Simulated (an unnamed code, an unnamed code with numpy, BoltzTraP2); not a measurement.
# TlZnCl3 (invented, perovskite type): Seebeck coefficient, 900 K against p-type doping, fitted and tested on a withheld row

System: TlZnCl3 (invented, perovskite type), 1 Tl, 1 Zn and 3 Cl in the cell, space group Pm-3m. Cell as run: a = 4.774, b = 4.774, c = 4.774 Å, angles 90.0, 90.0, 90.0°, 5 atoms. From the study “Carriers in TlZnCl3 (invented, perovskite type)”.

Method: DFT LDA, scalar-relativistic, plane waves, PAW (unnamed code). Settings shared by all rows: cutoff 420 eV. Semilocal functionals usually give gaps that are too small, and light masses that are too light along with them. Spin–orbit coupling is left out, which can shift and split bands of the heavier elements. The structure was built on a prototype and is not known to exist; its stability against other structures was not tested.

Boltzmann transport in rigid bands with a constant relaxation time, without phonon drag. Mean of the diagonal.

Computed values, one withheld:

```csv
p-type doping (cm⁻³),"Seebeck coefficient, 900 K (μV/K)"
1.000e17,1013.5
1.000e18,?
3.000e18,768.4
1.000e19,664.8
3.000e19,570.2
1.000e20,466.7
3.000e20,372.6
1.000e21,270.9
```

**Question.** Fit the rows given and predict the Seebeck coefficient, 900 K at p-type doping = 1.000e18 cm⁻³.

**Law.** For a non-degenerate semiconductor the Seebeck coefficient moves by (k/e) ln 10 = 198 μV/K for each decade of carriers, a straight line in log10 n. Only rows with |S| over 200 μV/K (a picked bound, near the onset of degeneracy) and past any maximum of |S| are used. In symbols, S = c0 + c1 log10 n, with Seebeck coefficient, 900 K in μV/K.

**Fit.** Least squares on 7 rows: the means are 19.3473 for log10 n and 589.586 for the value; the sums about the means are Sxx = 10.8383 and Sxy = -2031.34. So c1 = Sxy/Sxx = -187.422 and c0 = 589.586 − c1 × 19.3473 = 4215.69.

```csv
p-type doping (cm⁻³),log10 n,computed,fit,computed − fit
1.000e17,17,1013.5,1029.52,-16.02
3.000e18,18.477,768.4,752.69,15.71
1.000e19,19,664.8,654.67,10.13
3.000e19,19.477,570.2,565.27,4.93
1.000e20,20,466.7,467.25,-0.55
3.000e20,20.477,372.6,377.85,-5.25
1.000e21,21,270.9,279.83,-8.93
```

The slope is -187 μV/K a decade, 94 % of the non-degenerate 198.

**Prediction.** At p-type doping = 1.000e18 cm⁻³, log10 n = 18, so the law predicts 842.09 μV/K. The computed value is 862.7 μV/K, 20.61 above the prediction (2.4 % of it). The row lies between fitted rows, so this is an interpolation. The miss is 2 times the rms residual of the fit, 10.27.

Measured cost of this study's runs, whether or not they are used above (unnamed code, LDA, TlZnCl3, 5 atoms, cutoff 420 eV), all on 4 threads of AMD EPYC 9R45 (Zen 5), shared host:

| run | k-mesh | dense mesh | runs | wall time |
| --- | --- | --- | --- | --- |
| SCF | 4×4×4 | – | 1 | 0.42 s |
| cell relaxation | 6×6×6 | – | 3 | 0.91 to 3.1 s each |
| SCF | 6×6×6 | – | 1 | 0.34 s |
| SCF, dense-mesh levels and bands, from a saved state | 6×6×6 | 10×10×10 | 1 | 1.3 s |
| SCF and states at listed k-points, from a saved state | 6×6×6 | – | 1 | 1.9 s |

[Launcher and loader lines and one remark on files are left out of these logs.]

[Logs are printed without paths, hosts, clocks, repeated set-up lines and the standing remarks that a program may print on its own settings, such as how far it seeks lower states.]

[Hosts, paths, dates, database ids (printed as entryN), source tags and the programs' standing remarks are cut or masked in the printed files.]
